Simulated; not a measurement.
# CdSe/CdS: band offsets and transmission through a thin layer, part 4 of 5

Wanted: offsets, T(E) and decay with thickness for CdSe/CdS. The lead is CdSe zinc blende(001) and the layer set into it CdS zinc blende(001), on a common net of side 4.384 Å (+0.0 % and +4.4 % against typed lattice constants near PBE's). Layer spacings come from each crystal relaxed along the normal on that net, and the joins take bond lengths estimated from both crystals. The first steps treat the bulk crystals alone. A measured valence offset exists (0.42 eV, CdSe higher) and is compared at the end.

PBE DFT, plane waves, PAW files (the session's first sound run).

So far. Step 9 (Transmission through the layer, stack CdSe 12 / CdS 8 …): At the listed wavevectors the lead's channels close after -0.25 eV and open again at +0.30 eV (grid energies). At +0.50 eV, 0.2 eV over the upper of these grid energies, the mean transmission is 0.95, and at -0.45 eV it is 0.84. In the worse lead the potential repeats within 2.3 meV, which the program lets pass.

### Step 11. The series together

Times are for 4 threads of Arm Neoverse V1, shared host. Results by setting:

```
no.  barrier thickness (Å)  potential step in the lower lead (meV)     time  memory (GiB)
  1                   2.71                                     6.1     49 s           1.8
  2                   5.47                                     6.4     52 s           2.1
  3                   8.22                                     6.3     73 s           2.6
  4                  10.98                                     2.3     73 s           2.8
  5                  13.74                                     6.2  2.1 min           3.5
```

The runs together. The transmission, mean over the listed wavevectors by energy, zero at the Fermi level:

```
energy (eV)   2.71   5.47   8.22  10.98  13.74
      -1.75   1.68   2.95   1.67   2.83   1.69
      -1.60   1.95   2.87   1.99   2.62   2.11
      -1.45   2.11   2.57   2.45   2.15   2.97
      -1.25   2.25   2.22   2.98   2.22   2.25
      -1.10   2.31   2.02   2.55   2.83   2.11
      -0.95   2.35   1.86   1.86   2.37   2.95
      -0.80   2.37   1.72   1.43   1.31   1.28
      -0.75   2.37   1.67   1.33   1.16   1.07
      -0.65   2.36   1.58   1.19   1.00  0.904
      -0.45   2.25   1.36  0.993  0.836  0.732
      -0.30   1.75   1.03  0.778  0.614  0.475
      -0.15      0      0      0      0      0
       0.00      0      0      0      0      0
       0.15      0      0      0      0      0
       0.35  0.998  0.987  0.968  0.941  0.909
       0.50  0.998  0.987  0.972  0.954  0.937
       0.65  0.998  0.988  0.975  0.964  0.958
       0.80  0.998  0.989  0.979  0.974  0.977
       0.95  0.998  0.990  0.984  0.984  0.990
       1.15  0.998  0.991  0.989  0.993  0.999
       1.30  0.998  0.993  0.993  0.997  1.000
       1.45  0.998  0.994  0.996  0.999  0.999
       1.60  0.999  0.995  0.998  1.000  0.998
       1.75  0.999  0.996  0.999  1.000  0.997
       1.95  0.999  0.998  1.000  0.999  0.998
       2.10  0.999  0.998  1.000  0.999  0.999
       2.25  1.000  0.999  1.000  0.999  0.999
```

### Step 12. Aligning the bands

This step: Band offsets by the line-up of averaged potentials, PBE DFT, plane waves, PAW files.

The middles of both crystals in the thickest stack are taken as bulk-like. The averaged potential there ties each bulk run's band edges to one scale.

align.yaml reads:

```yaml
offset:
  left: { bulk: { run: CdSe.run }, window: [5.44, 11.629], period: 3.0946 }
  right: { bulk: { run: CdS.run }, window: [22.508, 27.09], period: 2.7597 }
  interface: { run: b10.run, axis: 3 }
```

Command:

```
$ dft align-bands align.yaml -- --threads 4 --pin off
```

Numbers of over 12 decimals in the logs are rounded to 6 here.

Output:

```text
valence offset -0.239 eV, conduction offset +0.071 eV (right less left)
  left: levels by pbe on the potential of pbe; from 5.44 to 11.63 Å its average varies by 0.0016 eV and climbs by -0.0016; the bulk's density to 0.00 %
  right: levels by pbe on the potential of pbe; from 22.51 to 27.09 Å its average varies by 0.0023 eV and climbs by -0.0021; the bulk's density to 0.00 %
  line-up -0.8014 eV
```

Wall time 16 s (4 threads of Arm Neoverse V1, shared host).

Numbers from this step:

```
valence-band offset                            : -0.2385 eV
conduction-band offset                         : 0.07061 eV
line-up of the mean potentials                 : -0.8014 eV
climb of the potential across the left window  : -0.001612 eV
climb of the potential across the right window : -0.002098 eV
```

The valence offset is -0.24 eV. Inside the windows the averaged potential varies by 0.0023 eV at most, within the program's limit of 0.03 eV. By hand: the valence edge lies +0.347 eV from the mean potential in the first crystal and +0.910 eV in the second, and the means differ by -0.801 eV across the join, so the offset is (+0.910) − (+0.347) + (-0.801) = -0.239 eV.

### Step 13. The alignment as a diagram

This step: Band alignment, PBE DFT, plane waves, PAW files.

No new run: the edges on one scale.

Band alignment, in eV, zero at the valence edge of the left side:

```
            conduction bottom  valence top
CdSe (PBE)               0.49         0.00
 CdS (PBE)               0.56        -0.24
```

### Step 14. Relaxing the interfaces

This step: PBE DFT, plane waves, PAW files.

The stack is relaxed at a fixed cell, since the spacings at the joins were only estimated. The total length stays as laid. The atoms in the middle of the lead are held.

input.yaml reads:

```yaml
crystal:
  lattice:
    - [4.384, 0.0, 0.0]
    - [0.0, 4.384, 0.0]
    - [2.192, 2.192, 32.3610397835]
  atoms:
    - { symbol: Cd, position: [0.0, 0.0, 0.0] }
    - { symbol: Se, position: [0.4760928051, -0.0239071949, 0.0478143898] }
    - { symbol: Cd, position: [0.4521856102, 0.4521856102, 0.0956287796] }
    - { symbol: Se, position: [-0.0717215847, 0.4282784153, 0.1434431693] }
    - { symbol: Cd, position: [-0.0956287796, -0.0956287796, 0.1912575591] }
    - { symbol: Se, position: [0.3804640256, -0.1195359744, 0.2390719489] }
    - { symbol: Cd, position: [0.3565568307, 0.3565568307, 0.2868863387] }
    - { symbol: Se, position: [-0.1673503642, 0.3326496358, 0.3347007284] }
    - { symbol: Cd, position: [-0.1912575591, -0.1912575591, 0.3825151182] }
    - { symbol: Se, position: [0.284835246, -0.215164754, 0.430329508] }
    - { symbol: Cd, position: [0.2609280511, 0.2609280511, 0.4781438978] }
    - { symbol: Se, position: [-0.2629791438, 0.2370208562, 0.5259582876] }
    - { symbol: Cd, position: [-0.28764251, -0.28764251, 0.5752850201] }
    - { symbol: S, position: [0.1910378334, -0.3089621666, 0.6179243332] }
    - { symbol: Cd, position: [0.1697181768, 0.1697181768, 0.6605636463] }
    - { symbol: S, position: [-0.3516014797, 0.1483985203, 0.7032029595] }
    - { symbol: Cd, position: [-0.3729211363, -0.3729211363, 0.7458422726] }
    - { symbol: S, position: [0.1057592071, -0.3942407929, 0.7884815857] }
    - { symbol: Cd, position: [0.0844395506, 0.0844395506, 0.8311208989] }
    - { symbol: S, position: [-0.436880106, 0.063119894, 0.873760212] }
    - { symbol: Cd, position: [-0.4581997626, -0.4581997626, 0.9163995251] }
    - { symbol: S, position: [0.0204805809, -0.4795194191, 0.9590388383] }
kpoints:
  mp_grid: { grid: [6, 6, 1] }
scf:
  occupations: { method: fixed }
  max_iter: 120
hamiltonian:
  xc: pbe
relax:
  f_tol: 0.03
  max_steps: 40
  constraints: [{ sites: [2, 3, 4, 5, 6, 7, 8, 9] }]
output:
  forces: true
```

Command:

```
$ dft run input.yaml --threads 4 --pin off --max-ram 10240MiB --backend cpu --events-out ev --progress --plain --runs-dir out
```

Output:

```text
[...]
Crystal: 22 atoms, lattice volume = 621.962 Å³
Basis set: ecut = 420 eV, 12269 PW (Γ), exchange–correlation on 60×60×450 points (8 copies of the dense FFT grid, shifted against one another)
Bands: 208, of which v1, the nominal top of the filled ones, is band 173 counted from 1 (172 counted from 0)
Symmetry: 1 space group operations
k-points: 20 of 36 (time reversal used)
[...]
SCF iter   1: F=—  HF=-128137.736517 eV  |F-HF|=—  |Δ(HF+E_count)|=         —  Δρ=9.51e-4  dr2=1.68e-2  ethr=1.77e-3  ⟨swp⟩=4.8  Hψ=11620  notcnv=0  defer=629
[...]
SCF iter   6: F=-128137.741138 eV  HF=-128137.741137 eV  |F-HF|=9.82e-7  |Δ(HF+E_count)|=   1.33e-5  Δρ=1.06e-5  dr2=7.09e-7  ethr=3.08e-9  ⟨swp⟩=1.1  Hψ=10546  notcnv=0
SCF 1 converged in 6 iterations: F = -128137.741138 eV  dr2 = 7.09e-7
[...]
relax step   1: F+E_penalty+E_count = -128137.74113835 eV  Δ(F+E_penalty+E_count) = +0.000e0 eV  max|allowed force component| = 2.218e-1 eV/Å  Δτ_max = 0.0000 Å  (6 SCF iters, dr2 threshold 2.25e-5 eV, accepted)
[...]
SCF iter   6: F=-128137.749316 eV  HF=-128137.749317 eV  |F-HF|=3.99e-7  |Δ(HF+E_count)|=   4.35e-6  Δρ=1.07e-5  dr2=1.53e-6  ethr=8.89e-10  ⟨swp⟩=4.0  Hψ=13561  notcnv=0
SCF 2 converged in 6 iterations: F = -128137.749316 eV  dr2 = 1.53e-6
[...]
relax step   2: F+E_penalty+E_count = -128137.74931641 eV  Δ(F+E_penalty+E_count) = -8.178e-3 eV  max|allowed force component| = 1.730e-1 eV/Å  Δτ_max = 0.0793 Å  (6 SCF iters, dr2 threshold 3.08e-6 eV, accepted)
SCF iter   1: F=—  HF=-128137.755398 eV  |F-HF|=—  |Δ(HF+E_count)|=         —  Δρ=9.26e-4  dr2=4.05e-3  ethr=6.30e-6  ⟨swp⟩=5.2  Hψ=10858  notcnv=0  defer=658
[...]
SCF iter   5: F=-128137.753726 eV  HF=-128137.753726 eV  |F-HF|=3.25e-8  |Δ(HF+E_count)|=   3.55e-7  Δρ=8.03e-6  dr2=7.28e-7  ethr=5.41e-10  ⟨swp⟩=4.0  Hψ=13588  notcnv=0
SCF 3 converged in 5 iterations: F = -128137.753726 eV  dr2 = 7.28e-7
relax step   3: F+E_penalty+E_count = -128137.75372573 eV  Δ(F+E_penalty+E_count) = -4.409e-3 eV  max|allowed force component| = 6.501e-3 eV/Å  Δτ_max = 0.0213 Å  (5 SCF iters, dr2 threshold 1.87e-6 eV, accepted)
[...]
SCF iter   4: F=-128137.753726 eV  HF=-128137.753726 eV  |F-HF|=3.11e-9  |Δ(HF+E_count)|=   1.19e-7  Δρ=5.96e-7  dr2=3.17e-9  ethr=2.89e-11  ⟨swp⟩=3.6  Hψ=11066  notcnv=0
SCF 4 converged in 4 iterations: F = -128137.753726 eV  dr2 = 3.17e-9
relax step   4: F+E_penalty+E_count = -128137.75372613 eV  Δ(F+E_penalty+E_count) = -3.988e-7 eV  max|allowed force component| = 6.514e-3 eV/Å  Δτ_max = 0.0000 Å  (4 SCF iters, accepted)
SCF converged after 4 iterations
Free energy (F): -128137.753726 eV
[...]
Internal energy: -128137.753726 eV  (E = F + TS)
E sigma→0 (E₀):  -128137.753726 eV
Fermi energy:    6.471247 eV
[...]
--- Forces (eV/Å), atoms counted from 1 ---
  atom   1  Cd     0.00000058    -0.00000139     0.00139996
  atom   2  Se    -0.00000090     0.00000034    -0.00095247
  atom   3  Cd     0.00000725    -0.00000225     0.00483391
  atom   4  Se    -0.00000902     0.00000709     0.00213939
  atom   5  Cd     0.00000737    -0.00000737    -0.00055395
  atom   6  Se    -0.00000785     0.00000628     0.00042731
  atom   7  Cd     0.00000753    -0.00000716    -0.00046145
  atom   8  Se    -0.00000620     0.00000794     0.00049538
  atom   9  Cd     0.00000635    -0.00000772    -0.00034797
  atom  10  Se    -0.00000494     0.00000170    -0.00027714
  atom  11  Cd     0.00000007    -0.00000034    -0.00218880
  atom  12  Se     0.00000017     0.00000381    -0.00327241
  atom  13  Cd    -0.00000002    -0.00000240    -0.00178925
  atom  14  S     -0.00000099    -0.00000141    -0.00058502
  atom  15  Cd     0.00000030     0.00000031     0.00651360
  atom  16  S     -0.00000003     0.00000139    -0.00008236
  atom  17  Cd     0.00000043    -0.00000090     0.00086705
  atom  18  S     -0.00000053     0.00000151    -0.00219346
  atom  19  Cd     0.00000086    -0.00000131     0.00193918
  atom  20  S     -0.00000066     0.00000014    -0.00420249
  atom  21  Cd    -0.00000031    -0.00000060    -0.00193920
  atom  22  S      0.00000000     0.00000175     0.00024728
  max |Σ_I F_I| component: 1.71e-5 eV/Å
--- Relaxed structure (4 steps of the walk, 4 accepted, 0 SCFs on fresh bases) ---
  F+E_penalty+E_count = -128137.75372613 eV   max|allowed force component| = 6.514e-3 eV/Å
  atoms:
    - { symbol: Cd, position: [-0.000172375, -0.000172233, 0.000345348] }
    - { symbol: Se, position: [0.476019, -0.023981, 0.047962] }
    - { symbol: Cd, position: [0.452186, 0.452186, 0.095629] }
    - { symbol: Se, position: [-0.071722, 0.428278, 0.1434431693] }
    - { symbol: Cd, position: [-0.095629, -0.095629, 0.1912575591] }
    - { symbol: Se, position: [0.380464, -0.119536, 0.239072] }
    - { symbol: Cd, position: [0.35655683065, 0.356557, 0.2868863387] }
    - { symbol: Se, position: [-0.167350, 0.332650, 0.334701] }
    - { symbol: Cd, position: [-0.191258, -0.191258, 0.3825151182] }
    - { symbol: Se, position: [0.284835246, -0.215165, 0.430330] }
    - { symbol: Cd, position: [0.260926, 0.260925, 0.478148] }
    - { symbol: Se, position: [-0.262926, 0.237073, 0.525853] }
    - { symbol: Cd, position: [-0.286731, -0.286731, 0.573461] }
    - { symbol: S, position: [0.191839, -0.308160, 0.616321] }
    - { symbol: Cd, position: [0.170505, 0.170505, 0.658990] }
    - { symbol: S, position: [-0.350815, 0.149186, 0.701629] }
    - { symbol: Cd, position: [-0.372133, -0.372133, 0.744267] }
    - { symbol: S, position: [0.106539, -0.393460, 0.786921] }
    - { symbol: Cd, position: [0.085226, 0.085225, 0.829549] }
    - { symbol: S, position: [-0.436101, 0.063899, 0.872202] }
    - { symbol: Cd, position: [-0.457400, -0.457401, 0.914801] }
    - { symbol: S, position: [0.021256, -0.478743, 0.957487] }
```

The job ended after 3.7 min (4 threads; peak memory 3.4 GiB).

Step by step:

```
step  energy less that of the first step (eV)  largest force component (eV/Å)
   1                                   0.0000                          0.2218
   2                                  -0.0082                          0.1730
   3                                  -0.0126                          0.0065
   4                                  -0.0126                          0.0065
```

The atoms that moved most (Å):

```
atom     dx     dy      dz  length
Cd13  0.000  0.000  -0.059   0.059
 S14  0.000  0.000  -0.052   0.052
Cd21  0.000  0.000  -0.052   0.052
Cd17  0.000  0.000  -0.051   0.051
 S16  0.000  0.000  -0.051   0.051
Cd15  0.000  0.000  -0.051   0.051
Cd19  0.000  0.000  -0.051   0.051
 S18  0.000  0.000  -0.050   0.050
```

This step gave:

```
free energy  : -128137.7537 eV
Fermi energy : 6.471 eV
```

The largest force component on a free atom ends at 0.0065 eV/Å.

### Step 15. T(E) with relaxed joins, stack CdSe 12 / CdS 10, barrier thickness 13.74 Å

This step: PBE DFT, plane waves, PAW files; ballistic transmission by layer matching, the first crystal as both leads.

T(E) again on the relaxed positions.

input.yaml reads:

```yaml
crystal:
  lattice:
    - [4.384, 0.0, 0.0]
    - [0.0, 4.384, 0.0]
    - [2.192, 2.192, 32.3610397835]
  atoms:
    - { symbol: Cd, position: [-0.0001723747, -0.0001722334, 0.0003453482] }
    - { symbol: Se, position: [0.476018919, -0.0239806659, 0.0479619166] }
    - { symbol: Cd, position: [0.4521856102, 0.4521856102, 0.0956287796] }
    - { symbol: Se, position: [-0.0717215847, 0.4282784153, 0.1434431693] }
    - { symbol: Cd, position: [-0.0956287795, -0.0956287796, 0.1912575591] }
    - { symbol: Se, position: [0.3804640256, -0.1195359745, 0.2390719489] }
    - { symbol: Cd, position: [0.3565568306, 0.3565568306, 0.2868863387] }
    - { symbol: Se, position: [-0.1673503642, 0.3326496358, 0.3347007284] }
    - { symbol: Cd, position: [-0.1912575591, -0.1912575591, 0.3825151182] }
    - { symbol: Se, position: [0.284835246, -0.215164754, 0.430329508] }
    - { symbol: Cd, position: [0.2609264506, 0.2609254609, 0.4781482806] }
    - { symbol: Se, position: [-0.2629261063, 0.2370734755, 0.5258525231] }
    - { symbol: Cd, position: [-0.2867305091, -0.286731117, 0.57346103] }
    - { symbol: S, position: [0.1918394134, -0.3081600773, 0.6163205433] }
    - { symbol: Cd, position: [0.1705050658, 0.1705047616, 0.6589901123] }
    - { symbol: S, position: [-0.3508146896, 0.1491857826, 0.7016289115] }
    - { symbol: Cd, position: [-0.3721331886, -0.3721334181, 0.7442667111] }
    - { symbol: S, position: [0.1065390794, -0.3934603874, 0.7869214661] }
    - { symbol: Cd, position: [0.0852255557, 0.0852254628, 0.8295491641] }
    - { symbol: S, position: [-0.4361012362, 0.0638994046, 0.872202037] }
    - { symbol: Cd, position: [-0.4574004793, -0.4574005985, 0.9148013309] }
    - { symbol: S, position: [0.0212560541, -0.4787430862, 0.9574874935] }
kpoints:
  mp_grid: { grid: [6, 6, 1] }
scf:
  occupations: { method: fermi_dirac, width: 0.02585 }
  max_iter: 120
hamiltonian:
  xc: pbe
output:
  eigenvalues: true
  dos: null
  transmission:
    leads: [[5, 7]]
    kpoints: [[0.0, 0.0]]
    e_range: [-1.75, 2.25]
    de: 0.05
  write_potential: true
  write_density: true
  volumetric_format: npy
checkpoint:
  write: relaxed.run
  compress: false
  write_wavefunctions: false
```

Output:

```text
Warning: the atoms were moved onto the symmetric positions of the space group found under crystal.symmetry.tolerance 1.0e-5 (fractional; no operation is sought that the atoms, as they stand in a round, miss by more than twice it, and no atom is moved by as much as it), and the run uses the moved positions. Before a round's move an operation carried an atom to 6.41e-6 Å from where it should land, the largest such dist [...]
[...]
Crystal: 22 atoms, lattice volume = 621.962 Å³
Basis set: ecut = 420 eV, 12269 PW (Γ)
Bands: 208, of which v1, the nominal top of the filled ones, is band 173 counted from 1 (172 counted from 0)
Symmetry: 1 space group operations
k-points: 20 of 36 (time reversal used)
[...]
SCF iter   1: F=—  HF=-128137.749307 eV  |F-HF|=—  |Δ(HF+E_count)|=         —  Δρ=9.40e-4  dr2=1.36e-2  ethr=1.77e-3  ⟨swp⟩=6.0  Hψ=14611  notcnv=0  defer=46
[...]
SCF iter   7: F=-128137.753918 eV  HF=-128137.753918 eV  |F-HF|=8.03e-8  |Δ(HF+E_count)|=   1.14e-6  Δρ=3.65e-6  dr2=9.10e-8  ethr=2.89e-11  ⟨swp⟩=8.8  Hψ=17514  notcnv=0
SCF 1 converged in 7 iterations: F = -128137.753918 eV  dr2 = 9.10e-8
[...]
transmission: 12 of 41 steps passed
transmission: 20 of 41 steps passed
[...]
transmission: 41 of 41 steps passed
SCF converged after 7 iterations
Free energy (F): -128137.753918 eV
[...]
Internal energy: -128137.753918 eV  (E = F + TS)
E sigma→0 (E₀):  -128137.753918 eV
Entropy (-TS):   -0.000000 eV (-0.000 meV/atom)
Fermi energy:    6.797013 eV
[...]
--- Band table (eV; the first three rows and the last of 20) ---
  k-point 0: bands = [... 169 lower, 6.2676, 6.4648, 6.4649, 6.4713, 7.0957, 7.9599, 7.9823, 9.0498, ... 31 higher]
  k-point 1: bands = [... 169 lower, 6.2306, 6.2692, 6.2965, 6.4027, 8.1509, 8.3406, 8.4227, 9.0087, ... 31 higher]
  k-point 2: bands = [... 169 lower, 5.9423, 5.9695, 6.0937, 6.1966, 8.9155, 8.9505, 9.0553, 9.1378, ... 31 higher]
  k-point 19: bands = [... 169 lower, 4.8251, 4.8334, 4.8359, 4.8603, 9.8497, 9.9048, 10.0525, 10.2561, ... 31 higher]
--- Transmission ---
  basis      : 177 plane waves across, 41 finite elements along
  points     : 1, as listed
[...]
channels       : 0.000000e0 a spin
[...]
slowest decay  : 0.0407 /Å at (0.0000, 0.0000)
  junction   : crystal 0 to crystal 0, 9.36 to 38.63 Å
    transmission   : 0.000000e0 a spin
[...]
```

Elapsed: 1.8 min, on 4 threads; peak memory 3.5 GiB.

Numbers from this step:

* free energy: -128137.7539 eV
* Fermi energy: 6.797 eV
* potential step in the lower lead: 1.1 meV

One spin. Table of transmission, mean over the listed wavevectors by energy, zero at the Fermi level:

```
energy (eV)  transmission, mean over the listed wavevectors
     -1.600                                            2.34
     -1.400                                            2.96
     -1.350                                            3.00
     -1.200                                            2.63
     -1.000                                            2.50
     -0.900                                            2.92
     -0.800                                            2.33
     -0.600                                           0.997
     -0.400                                           0.812
     -0.200                                               0
      0.000                                               0
      0.200                                               0
      0.400                                           0.803
      0.600                                           0.887
      0.800                                           0.942
      1.000                                           0.979
      1.200                                           0.997
      1.400                                           1.000
      1.600                                           0.995
      1.800                                           0.991
      2.000                                           0.991
      2.200                                           0.995
```

At the listed wavevectors the lead's channels close after -0.30 eV and open again at +0.25 eV (grid energies). At +0.45 eV, 0.2 eV over the upper of these grid energies, the mean transmission is 0.83, and at -0.50 eV it is 0.90. In the worse lead the potential repeats within 1.1 meV, which the program lets pass.

### Step 16. Band offsets on the relaxed joins

This step: Band offsets by the line-up of averaged potentials, PBE DFT, plane waves, PAW files.

The spacings at the joins set the interface dipole, so the alignment is repeated on the relaxed stack.

align.yaml reads:

```yaml
offset:
  left: { bulk: { run: CdSe.run }, window: [5.44, 11.629], period: 3.0946 }
  right: { bulk: { run: CdS.run }, window: [22.508, 27.09], period: 2.7597 }
  interface: { run: relaxed.run, axis: 3 }
```

Command:

```
$ dft align-bands align.yaml -- --threads 4 --pin off
```

Output:

```text
valence offset -0.148 eV, conduction offset +0.161 eV (right less left)
[...]
line-up -0.7107 eV
```

Elapsed: 0.3 s, on 4 threads.

Numbers from this step:

```yaml
valence_band_offset: -0.1478 eV
conduction_band_offset: 0.1613 eV
line_up_of_the_mean_potentials: -0.7107 eV
climb_of_the_potential_across_the_left_window: -0.001265 eV
climb_of_the_potential_across_the_right_window: 1.70e-4 eV
```

The valence offset is -0.15 eV. Inside the windows the averaged potential varies by 0.0013 eV at most, within the program's limit of 0.03 eV. By hand: the valence edge lies +0.347 eV from the mean potential in the first crystal and +0.910 eV in the second, and the means differ by -0.711 eV across the join, so the offset is (+0.910) − (+0.347) + (-0.711) = -0.148 eV.

(Part 4 of 5 ends here.)

[Logs are printed without paths, hosts, clocks, repeated set-up lines and the standing remarks that a program may print on its own settings, such as how far it seeks lower states.]

[Hosts, paths, dates, database ids (printed as entryN), source tags and the programs' standing remarks are cut or masked in the printed files.]
